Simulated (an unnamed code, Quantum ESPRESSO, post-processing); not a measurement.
# 1T-MgBr2, layer by layer, part 7 of 7

Wanted: polarisability and band edges of 1T-MgBr2, layer by layer.

Quantum ESPRESSO 7.5; plane-wave DFT, LDA, GBRV ultrasoft pseudopotentials; geometry by the unnamed code with PAW datasets.

So far. Step 14 (Band structure, 2 layers: no field): Along this path the valence top lies at Γ and the conduction bottom at Γ. Step 20 (Electrostatic potential, 3 layers): The slope in the vacuum is 0.100 eV/Å for an applied 0.10 V/Å, as it should be.

### Step 21. Bands along a path, 3 layers: no field

The input, n3.f0.bands.in:

```
&control
  prefix = 'n3.f0.bands'
  outdir = './out'
  pseudo_dir = './pseudo'
  calculation = 'bands'
  tefield = .true.
  dipfield = .true.
/
&system
  ibrav = 0
  nat = 9
  ntyp = 2
  ecutwfc = 40
  ecutrho = 200
  occupations = 'smearing'
  smearing = 'fd'
  degauss = 0.004
  edir = 3
  emaxpos = 0.97
  eopreg = 0.04
  eamp = 0.0
  nbnd = 40
/
&electrons
  conv_thr = 1e-07
  mixing_beta = 0.4
  electron_maxstep = 120
  mixing_mode = 'local-TF'
/
ATOMIC_SPECIES
  Br  79.9040  br_lda_v1.4.uspp.F.UPF
  Mg  24.3050  mg_lda_v1.4.uspp.F.UPF
CELL_PARAMETERS angstrom
  3.82108326154027 -0.00000000000000 -0.00000000000000
  -1.91054163077013 3.30915517446937 0.00000000000000
  -0.00000000000000 0.00000000000000 31.02863708900000
ATOMIC_POSITIONS crystal
  Br  0.666666666667 0.333333333333 0.248514602314
  Mg  -0.000000000000 0.000000000000 0.297415648849
  Br  0.333333333333 0.666666666667 0.346129446962
  Br  0.666666666667 0.333333333333 0.451383431492
  Mg  0.000000000000 -0.000000000000 0.500073302478
  Br  0.333333333333 0.666666666667 0.548764557244
  Br  0.666666666667 0.333333333333 0.653794080878
  Mg  0.000000000000 -0.000000000000 0.702511042593
  Br  0.333333333333 0.666666666667 0.751413887189
K_POINTS crystal_b
4
  0.0000000000 0.0000000000 0.0000000000 12
  0.5000000000 0.0000000000 0.0000000000 12
  0.3333333333 0.3333333333 0.0000000000 12
  0.0000000000 0.0000000000 0.0000000000 1
```

The run is started by

```sh
cp -r out/n3.f0.save out/n3.f0.bands.save
cp out/n3.f0.xml out/n3.f0.bands.xml
OMP_NUM_THREADS=1 mpirun -n 4 pw.x -nk 4 -in n3.f0.bands.in > n3.f0.bands.out
```

What it wrote:

```text
[banner, memory and clock lines left out]
Program PWSCF v.7.5 starts

          URL

     Presently no symmetry can be used with electric field

     Atomic positions and unit cell read from directory:
     ./out/n3.f0.bands.save/

     G-vector sticks info

     bravais-lattice index     =            0
     lattice parameter (alat)  =       7.2208  a.u.
     unit-cell volume          =    2647.6644 (a.u.)^3
     number of atoms/cell      =            9
     number of atomic types    =            2
     number of electrons       =        72.00
     number of Kohn-Sham states=           40
     kinetic-energy cutoff     =      40.0000  Ry
     charge density cutoff     =     200.0000  Ry
     Exchange-correlation=  SLA  PZ   NOGX NOGC
                           (   1   1   0   0   0   0   0)

     celldm(1)=   7.220801  celldm(2)=   0.000000  celldm(3)=   0.000000
     celldm(4)=   0.000000  celldm(5)=   0.000000  celldm(6)=   0.000000

     crystal axes: (cart. coord. in units of alat)
               a(1) = (   1.000000  -0.000000  -0.000000 )
               a(2) = (  -0.500000   0.866025   0.000000 )
               a(3) = (  -0.000000   0.000000   8.120377 )

     reciprocal axes: (cart. coord. in units 2 pi/alat)
               b(1) = (  1.000000  0.577350  0.000000 )
               b(2) = (  0.000000  1.154701  0.000000 )
               b(3) = (  0.000000  0.000000  0.123147 )

     PseudoPot. # 1 for Br read from file:
     ./pseudo/br_lda_v1.4.uspp.F.UPF
     Pseudo is Ultrasoft + core correction, Zval =  7.0
     Generated by new atomic code, or converted to UPF format
     Using radial grid of  879 points,  6 beta functions with:
                l(1) =   0
                l(2) =   0
                l(3) =   1
                l(4) =   1
                l(5) =   2
                l(6) =   2
     Q(r) pseudized with  8 coefficients,  rinner =    1.100   1.100   1.100
                                                       1.100   1.100

     PseudoPot. # 2 for Mg read from file:
     ./pseudo/mg_lda_v1.4.uspp.F.UPF
     Pseudo is Ultrasoft, Zval = 10.0
     Generated by new atomic code, or converted to UPF format
     Using radial grid of  821 points,  7 beta functions with:
                l(1) =   0
                l(2) =   0
                l(3) =   0
                l(4) =   1
                l(5) =   1
                l(6) =   2
                l(7) =   2
     Q(r) pseudized with  8 coefficients,  rinner =    1.200   1.200   1.200
                                                       1.200   1.200

     atomic species   valence    mass     pseudopotential
     Br                7.00    79.90400     Br( 1.00)
     Mg               10.00    24.30500     Mg( 1.00)

     No symmetry found

   Cartesian axes

     site n.     atom                  positions (alat units)
         1        Br     tau(   1) = (   0.5000000   0.2886751   2.0180323  )
         2        Mg     tau(   2) = (  -0.0000000   0.0000000   2.4151272  )
         3        Br     tau(   3) = (  -0.0000000   0.5773503   2.8107016  )
         4        Br     tau(   4) = (   0.5000000   0.2886751   3.6654037  )
         5        Mg     tau(   5) = (   0.0000000   0.0000000   4.0607838  )
         6        Br     tau(   6) = (  -0.0000000   0.5773503   4.4561752  )
         7        Br     tau(   7) = (   0.5000000   0.2886751   5.3090545  )
         8        Mg     tau(   8) = (   0.0000000   0.0000000   5.7046546  )
         9        Br     tau(   9) = (  -0.0000000   0.5773503   6.1017641  )

     number of k points=    37  Fermi-Dirac smearing, width (Ry)=  0.0040
                       cart. coord. in units 2pi/alat
        k(    1) = (   0.0000000   0.0000000   0.0000000), wk =   0.0540541
        k(    2) = (   0.0416667   0.0240563   0.0000000), wk =   0.0540541
        k(    3) = (   0.0833333   0.0481125   0.0000000), wk =   0.0540541
        k(    4) = (   0.1250000   0.0721688   0.0000000), wk =   0.0540541
        k(    5) = (   0.1666667   0.0962250   0.0000000), wk =   0.0540541
        k(    6) = (   0.2083333   0.1202813   0.0000000), wk =   0.0540541
        k(    7) = (   0.2500000   0.1443376   0.0000000), wk =   0.0540541
        k(    8) = (   0.2916667   0.1683938   0.0000000), wk =   0.0540541
        k(    9) = (   0.3333333   0.1924501   0.0000000), wk =   0.0540541
        k(   10) = (   0.3750000   0.2165064   0.0000000), wk =   0.0540541
        k(   11) = (   0.4166667   0.2405626   0.0000000), wk =   0.0540541
        k(   12) = (   0.4583333   0.2646189   0.0000000), wk =   0.0540541
        k(   13) = (   0.5000000   0.2886751   0.0000000), wk =   0.0540541
        k(   14) = (   0.4861111   0.3127314   0.0000000), wk =   0.0540541
        k(   15) = (   0.4722222   0.3367877   0.0000000), wk =   0.0540541
        k(   16) = (   0.4583333   0.3608439   0.0000000), wk =   0.0540541
        k(   17) = (   0.4444444   0.3849002   0.0000000), wk =   0.0540541
        k(   18) = (   0.4305556   0.4089564   0.0000000), wk =   0.0540541
        k(   19) = (   0.4166667   0.4330127   0.0000000), wk =   0.0540541
        k(   20) = (   0.4027778   0.4570690   0.0000000), wk =   0.0540541
        k(   21) = (   0.3888889   0.4811252   0.0000000), wk =   0.0540541
        k(   22) = (   0.3750000   0.5051815   0.0000000), wk =   0.0540541
        k(   23) = (   0.3611111   0.5292377   0.0000000), wk =   0.0540541
        k(   24) = (   0.3472222   0.5532940   0.0000000), wk =   0.0540541
        k(   25) = (   0.3333333   0.5773503   0.0000000), wk =   0.0540541
        k(   26) = (   0.3055556   0.5292377   0.0000000), wk =   0.0540541
        k(   27) = (   0.2777778   0.4811252   0.0000000), wk =   0.0540541
        k(   28) = (   0.2500000   0.4330127   0.0000000), wk =   0.0540541
        k(   29) = (   0.2222222   0.3849002   0.0000000), wk =   0.0540541
        k(   30) = (   0.1944444   0.3367877   0.0000000), wk =   0.0540541
        k(   31) = (   0.1666667   0.2886751   0.0000000), wk =   0.0540541
        k(   32) = (   0.1388889   0.2405626   0.0000000), wk =   0.0540541
        k(   33) = (   0.1111111   0.1924501   0.0000000), wk =   0.0540541
        k(   34) = (   0.0833333   0.1443376   0.0000000), wk =   0.0540541
        k(   35) = (   0.0555556   0.0962250   0.0000000), wk =   0.0540541
        k(   36) = (   0.0277778   0.0481125   0.0000000), wk =   0.0540541
        k(   37) = (   0.0000000   0.0000000   0.0000000), wk =   0.0540541

     Dense  grid:   126491 G-vectors     FFT dimensions: (  36,  36, 270)

     Smooth grid:    90663 G-vectors     FFT dimensions: (  30,  30, 240)

     The potential is recalculated from file :
     ./out/n3.f0.bands.save/charge-density
[...]
-3.4073  -3.3872  -3.3337  -3.0088  -2.9495  -2.9127  -2.4501  -2.3976
    -2.2287  -2.2200  -2.0712  -2.0195   4.2169   4.2486   4.2911   5.4855

          k = 0.4028 0.4571 0.0000 ( 11334 PWs)   bands (ev):

   -75.0277 -75.0249 -75.0248 -42.4599 -42.4585 -42.4571 -42.4570 -42.4564
   -42.4557 -42.4556 -42.4533 -42.4532 -14.6382 -14.6166 -14.6062 -14.5395
   -14.5179 -14.5148  -4.8230  -4.7918  -4.7878  -4.3657  -4.2211  -4.0945
    -3.5667  -3.5334  -3.4777  -3.0795  -3.0181  -2.9993  -2.5403  -2.4150
    -2.2522  -2.2109  -2.0782  -2.0115   4.2744   4.3672   4.4508   5.6335

          k = 0.3889 0.4811 0.0000 ( 11322 PWs)   bands (ev):

   -75.0277 -75.0249 -75.0248 -42.4598 -42.4587 -42.4570 -42.4569 -42.4564
   -42.4559 -42.4558 -42.4533 -42.4532 -14.6225 -14.6028 -14.5941 -14.5385
   -14.5177 -14.5158  -4.7619  -4.7293  -4.7262  -4.3104  -4.1669  -4.0396
    -3.7253  -3.6763  -3.6103  -3.2036  -3.1012  -3.0591  -2.5945  -2.4133
    -2.2791  -2.1996  -2.0870  -2.0090   4.3018   4.4617   4.5994   5.7534

          k = 0.3750 0.5052 0.0000 ( 11312 PWs)   bands (ev):

   -75.0277 -75.0249 -75.0248 -42.4597 -42.4589 -42.4569 -42.4568 -42.4564
   -42.4560 -42.4560 -42.4533 -42.4532 -14.6063 -14.5889 -14.5820 -14.5393
   -14.5190 -14.5181  -4.7074  -4.6654  -4.6546  -4.2554  -4.1130  -3.9844
    -3.8757  -3.8067  -3.7247  -3.3197  -3.2046  -3.1256  -2.6055  -2.4031
    -2.3055  -2.1936  -2.0928  -2.0122   4.3083   4.5289   4.7278   5.8426

          k = 0.3611 0.5292 0.0000 ( 11305 PWs)   bands (ev):

   -75.0277 -75.0249 -75.0248 -42.4596 -42.4590 -42.4568 -42.4567 -42.4564
   -42.4562 -42.4561 -42.4533 -42.4532 -14.5902 -14.5757 -14.5708 -14.5428
   -14.5218 -14.5216  -4.6640  -4.6062  -4.5785  -4.2066  -4.0658  -4.0093
    -3.9365  -3.9129  -3.8126  -3.4166  -3.2951  -3.1993  -2.5839  -2.4066
    -2.3147  -2.2015  -2.0889  -2.0211   4.3036   4.5699   4.8273   5.9021

          k = 0.3472 0.5533 0.0000 ( 11307 PWs)   bands (ev):

   -75.0277 -75.0249 -75.0248 -42.4595 -42.4592 -42.4566 -42.4566 -42.4564
   -42.4564 -42.4563 -42.4533 -42.4532 -14.5747 -14.5645 -14.5620 -14.5497
   -14.5258 -14.5257  -4.6362  -4.5622  -4.5111  -4.1722  -4.1140  -4.0312
    -3.9894  -3.8976  -3.8667  -3.4823  -3.3580  -3.2565  -2.5428  -2.4405
    -2.2938  -2.2250  -2.0745  -2.0355   4.2960   4.5893   4.8890   5.9314

          k = 0.3333 0.5774 0.0000 ( 11337 PWs)   bands (ev):

   -75.0277 -75.0249 -75.0248 -42.4593 -42.4593 -42.4565 -42.4565 -42.4564
   -42.4564 -42.4564 -42.4533 -42.4532 -14.5607 -14.5606 -14.5588 -14.5587
   -14.5281 -14.5281  -4.6271  -4.5461  -4.4809  -4.1582  -4.1582  -4.0173
    -4.0172  -3.8847  -3.8846  -3.5056  -3.3805  -3.2780  -2.4910  -2.4909
    -2.2591  -2.2590  -2.0547  -2.0546   4.2923   4.5941   4.9087   5.9292

          k = 0.3056 0.5292 0.0000 ( 11309 PWs)   bands (ev):

   -75.0277 -75.0249 -75.0248 -42.4596 -42.4591 -42.4567 -42.4567 -42.4564
   -42.4562 -42.4561 -42.4533 -42.4532 -14.5956 -14.5799 -14.5746 -14.5403
   -14.5197 -14.5193  -4.6484  -4.5885  -4.5605  -4.1905  -4.0789  -4.0072
    -3.9669  -3.8927  -3.8208  -3.4246  -3.3019  -3.1995  -2.6101  -2.3977
    -2.3183  -2.1921  -2.0929  -2.0131   4.3137   4.5883   4.8557   5.8496

          k = 0.2778 0.4811 0.0000 ( 11305 PWs)   bands (ev):

   -75.0277 -75.0249 -75.0248 -42.4597 -42.4588 -42.4569 -42.4568 -42.4564
   -42.4559 -42.4559 -42.4533 -42.4532 -14.6481 -14.6252 -14.6143 -14.5343
   -14.5119 -14.5079  -4.6702  -4.6409  -4.6373  -4.2392  -4.1168  -4.0009
    -3.7986  -3.7330  -3.6834  -3.2417  -3.1267  -3.0213  -2.7224  -2.4670
    -2.2161  -2.2134  -2.0544  -1.9799   4.3854   4.5946   4.7663   5.7322

          k = 0.2500 0.4330 0.0000 ( 11305 PWs)   bands (ev):

   -75.0277 -75.0249 -75.0249 -42.4597 -42.4585 -42.4569 -42.4568 -42.4565
   -42.4556 -42.4556 -42.4533 -42.4533 -14.7170 -14.6878 -14.6708 -14.5427
   -14.5146 -14.5046  -4.6761  -4.6359  -4.6279  -4.2382  -4.1208  -4.0057
    -3.5586  -3.5584  -3.5363  -3.0211  -2.9338  -2.8062  -2.7608  -2.5428
    -2.2850  -2.0825  -1.9805  -1.9600   4.5024   4.6269   4.6974   5.6358

          k = 0.2222 0.3849 0.0000 ( 11299 PWs)   bands (ev):

   -75.0277 -75.0249 -75.0249 -42.4596 -42.4582 -42.4567 -42.4566 -42.4565
   -42.4554 -42.4553 -42.4534 -42.4533 -14.7997 -14.7644 -14.7415 -14.5644
   -14.5294 -14.5127  -4.6315  -4.5819  -4.5562  -4.1642  -4.0539  -3.9370
    -3.5015  -3.3694  -3.3276  -2.8027  -2.7995  -2.6215  -2.6075  -2.5205
    -2.3368  -1.9846  -1.9308  -1.9162   4.6398   4.6622   4.6757   5.5903

          k = 0.1944 0.3368 0.0000 ( 11285 PWs)   bands (ev):

   -75.0277 -75.0250 -75.0249 -42.4593 -42.4580 -42.4566 -42.4565 -42.4564
   -42.4551 -42.4550 -42.4535 -42.4534 -14.8916 -14.8508 -14.8224 -14.5973
   -14.5553 -14.5318  -4.5408  -4.5004  -4.4787  -4.0118  -3.9074  -3.7885
    -3.4660  -3.2517  -3.1258  -2.6492  -2.6244  -2.4577  -2.4261  -2.3271
    -2.3226  -1.9826  -1.8687  -1.8342   4.6461   4.7108   4.7533   5.6054

          k = 0.1667 0.2887 0.0000 ( 11287 PWs)   bands (ev):

   -75.0277 -75.0250 -75.0249 -42.4589 -42.4577 -42.4567 -42.4561 -42.4560
   -42.4549 -42.4548 -42.4535 -42.4535 -14.9871 -14.9415 -14.9083 -14.6383
   -14.5897 -14.5598  -4.4731  -4.4333  -4.4177  -3.7862  -3.6783  -3.5641
    -3.3469  -3.1342  -2.9537  -2.4769  -2.4667  -2.3102  -2.2716  -2.1677
    -2.1210  -1.9937  -1.8381  -1.7446   4.6314   4.6729   4.7181   5.6024

          k = 0.1389 0.2406 0.0000 ( 11293 PWs)   bands (ev):

   -75.0278 -75.0250 -75.0249 -42.4585 -42.4575 -42.4568 -42.4557 -42.4556
   -42.4547 -42.4546 -42.4536 -42.4536 -15.0803 -15.0306 -14.9933 -14.6833
   -14.6287 -14.5932  -4.5235  -4.4135  -4.3286  -3.5040  -3.3771  -3.2758
    -3.1075  -2.9476  -2.7748  -2.3197  -2.3131  -2.1952  -2.1220  -1.9881
    -1.9759  -1.9312  -1.8194  -1.6746   4.4355   4.4962   4.5751   5.6280

          k = 0.1111 0.1925 0.0000 ( 11309 PWs)   bands (ev):

   -75.0278 -75.0250 -75.0249 -42.4581 -42.4574 -42.4568 -42.4553 -42.4552
   -42.4545 -42.4545 -42.4537 -42.4536 -15.1653 -15.1123 -15.0717 -14.7278
   -14.6681 -14.6278  -4.6138  -4.4396  -4.2759  -3.1957  -3.0321  -2.9443
    -2.7812  -2.6784  -2.5506  -2.2142  -2.1731  -2.0731  -2.0457  -1.8673
    -1.8511  -1.7919  -1.7835  -1.6242   4.0205   4.1942   4.4259   5.4201

          k = 0.0833 0.1443 0.0000 ( 11339 PWs)   bands (ev):

   -75.0278 -75.0250 -75.0250 -42.4577 -42.4572 -42.4569 -42.4549 -42.4548
   -42.4544 -42.4543 -42.4538 -42.4537 -15.2370 -15.1816 -15.1385 -14.7674
   -14.7039 -14.6598  -4.7060  -4.4878  -4.2611  -2.9098  -2.6809  -2.5996
    -2.4243  -2.3654  -2.2882  -2.1452  -2.0640  -1.9626  -1.9603  -1.8061
    -1.7554  -1.7027  -1.6717  -1.5908   3.5725   3.8333   4.1859   5.0254

          k = 0.0556 0.0962 0.0000 ( 11337 PWs)   bands (ev):

   -75.0278 -75.0251 -75.0250 -42.4574 -42.4572 -42.4570 -42.4545 -42.4545
   -42.4543 -42.4543 -42.4538 -42.4538 -15.2912 -15.2341 -15.1892 -14.7986
   -14.7322 -14.6853  -4.7811  -4.5355  -4.2673  -2.7093  -2.3702  -2.2820
    -2.1247  -2.0919  -2.0554  -2.0427  -1.9812  -1.8587  -1.8339  -1.7571
    -1.6759  -1.6283  -1.6012  -1.5722   3.1577   3.4830   3.9125   4.6362

          k = 0.0278 0.0481 0.0000 ( 11369 PWs)   bands (ev):

   -75.0278 -75.0251 -75.0250 -42.4572 -42.4571 -42.4570 -42.4543 -42.4543
   -42.4543 -42.4542 -42.4539 -42.4538 -15.3250 -15.2668 -15.2209 -14.8185
   -14.7503 -14.7019  -4.8292  -4.5688  -4.2778  -2.6166  -2.1627  -2.0436
    -1.9795  -1.9508  -1.9418  -1.9360  -1.9071  -1.7102  -1.6778  -1.6463
    -1.6344  -1.5913  -1.5723  -1.5669   2.8513   3.2205   3.6931   4.3527

          k = 0.0000 0.0000 0.0000 ( 11369 PWs)   bands (ev):

   -75.0278 -75.0251 -75.0250 -42.4571 -42.4571 -42.4570 -42.4543 -42.4543
   -42.4542 -42.4542 -42.4539 -42.4538 -15.3365 -15.2779 -15.2317 -14.8253
   -14.7566 -14.7076  -4.8457  -4.5807  -4.2823  -2.5932  -2.0997  -1.9499
    -1.9499  -1.9082  -1.9082  -1.8819  -1.8819  -1.6249  -1.6241  -1.6241
    -1.5829  -1.5829  -1.5619  -1.5619   2.7358   3.1214   3.6086   4.2484

     XML data file, pseudopotentials, collected wavefunctions

[key lines of the parts left out:]
Dipole field         -0.0000 Ry au,
```

Numbers from this step:

- dipole along the normal: 0 e·Å
- valence top, on the run's zero: -1.562 eV
- conduction bottom, on the run's zero: 2.736 eV
- gap by band count: 4.298 eV

Band numbers count within the set of bands kept for display. Electronic bands along the path, in eV, zero at the highest filled level of the SCF mesh; v1 is the highest filled band, c1 the lowest empty one:

| point | v4 | v3 | v2 | v1 | c1 | c2 | c3 | c4 |
| --- | --- | --- | --- | --- | --- | --- | --- | --- |
| Γ | -0.02 | -0.02 | 0.00 | 0.00 | 4.30 | 4.68 | 5.17 | 5.81 |
| halfway | -0.30 | -0.23 | -0.18 | -0.16 | 5.74 | 5.88 | 6.01 | 6.50 |
| M | -0.61 | -0.54 | -0.46 | -0.39 | 5.17 | 5.21 | 5.29 | 6.35 |
| halfway | -0.67 | -0.66 | -0.51 | -0.46 | 5.78 | 5.81 | 5.85 | 7.05 |
| K | -0.70 | -0.70 | -0.49 | -0.49 | 5.85 | 6.16 | 6.47 | 7.49 |
| halfway | -0.56 | -0.43 | -0.28 | -0.18 | 6.19 | 6.23 | 6.28 | 7.16 |
| Γ | -0.02 | -0.02 | 0.00 | 0.00 | 4.30 | 4.68 | 5.17 | 5.81 |

Along this path the valence top lies at Γ and the conduction bottom at Γ.

### Step 22. Polarisability from the dipole between 0 and 0.1 V/A, 3 layers

Numbers from this step:

| Property | Result |
| --- | --- |
| polarisability a cell | 13.24 Å³ |
| sheet polarisability 4πα/A | 13.16 Å |

The change of the potential energy, second field less first by z:

z (Å), change of the potential energy, second field less first (eV) and a bar from the least value:
```
        0     -0.446 #######
        1     -0.793 
        2     -0.693 ##
        3     -0.593 ####
        4     -0.493 ######
        5     -0.394 ########
        6     -0.299 #########
        7     -0.237 ###########
        8     -0.220 ###########
        9     -0.200 ###########
       10     -0.169 ############
       11     -0.157 ############
       12     -0.120 #############
       13     -0.057 ##############
       14     -0.031 ##############
       15     -0.017 ###############
       16      0.016 ###############
       17      0.031 ################
       18      0.056 ################
       19      0.118 #################
       20      0.156 ##################
       21      0.168 ##################
       22      0.199 ###################
       23      0.219 ###################
       24      0.236 ####################
       25      0.297 #####################
       26      0.392 ######################
       27      0.491 ########################
       28      0.591 ##########################
       29      0.691 ############################
       30      0.790 ##############################
```

### Step 23. The series side by side

All levels:

| level | sheet polarisability (Å) | gap without a field (eV) | vacuum over the valence top of the mesh (eV) |
| --- | --- | --- | --- |
| 1 layer | 4.378 | 4.518 | 7.623 |
| 2 layers | 8.782 | 4.383 | 7.527 |
| 3 layers | 13.16 | 4.298 | 7.525 |

### Step 24. A check by hand

From 2 to 3 layers, over the growth of the distance between the outermost mean planes: (13.160 − 8.782) Å / 6.273 Å = 0.698 = 1 − 1/ε, so ε = 3.3.

### Step 25. Summary of results

```
4πα/A of 1 layer                         : 4.38 Å
gap along the path, 1 layer              : 4.52 eV
Kohn-Sham ionisation potential, 1 layer  : 7.62 eV
4πα/A of 2 layers                        : 8.78 Å
gap along the path, 2 layers             : 4.38 eV
Kohn-Sham ionisation potential, 2 layers : 7.53 eV
4πα/A of 3 layers                        : 13.16 Å
gap along the path, 3 layers             : 4.30 eV
Kohn-Sham ionisation potential, 3 layers : 7.53 eV
```

In words: The sheet polarisability 4πα/A grows as 4.38, 8.78 and 13.16 Å for 1, 2 and 3 layers (LDA, GBRV ultrasoft). The last layer adds 6.27 Å between the outermost mean planes and 4.38 Å of 4πα/A; 1 − 1/ε = 0.698 gives ε = 3.3 along the normal for the stacked crystal at this spacing. The gap runs 4.52, 4.38 and 4.30 eV, falling with each layer as bands that reach between the layers split. The single layer was relaxed under plain PBE (a = 3.881 Å), the stacks with a dispersion correction (a = 3.822 Å for two layers), so the first step mixes stacking with a strain of -1.5 %. The nearest atoms of neighbouring layers lie 3.94 Å apart. One stacking was chosen. The ions are clamped in the field. Semilocal gaps are too small and shrink less with thickness than quasiparticle gaps, which also feel the screening by neighbours. Spin-orbit coupling is left out; depending on the atoms that carry the levels of interest, it can split and shift them by tens to hundreds of meV.

[Logs are printed without paths, hosts, clocks, repeated set-up lines and the standing remarks that a program may print on its own settings, such as how far it seeks lower states.]

[Hosts, paths, dates, database ids (printed as entryN), source tags and the programs' standing remarks are cut or masked in the printed files.]

[Maps of the electrostatic potential energy from the unnamed code leave out the sawtooth potential of an applied field or a dipole correction, so their vacuum need not be flat; planar profiles and work functions include it.]
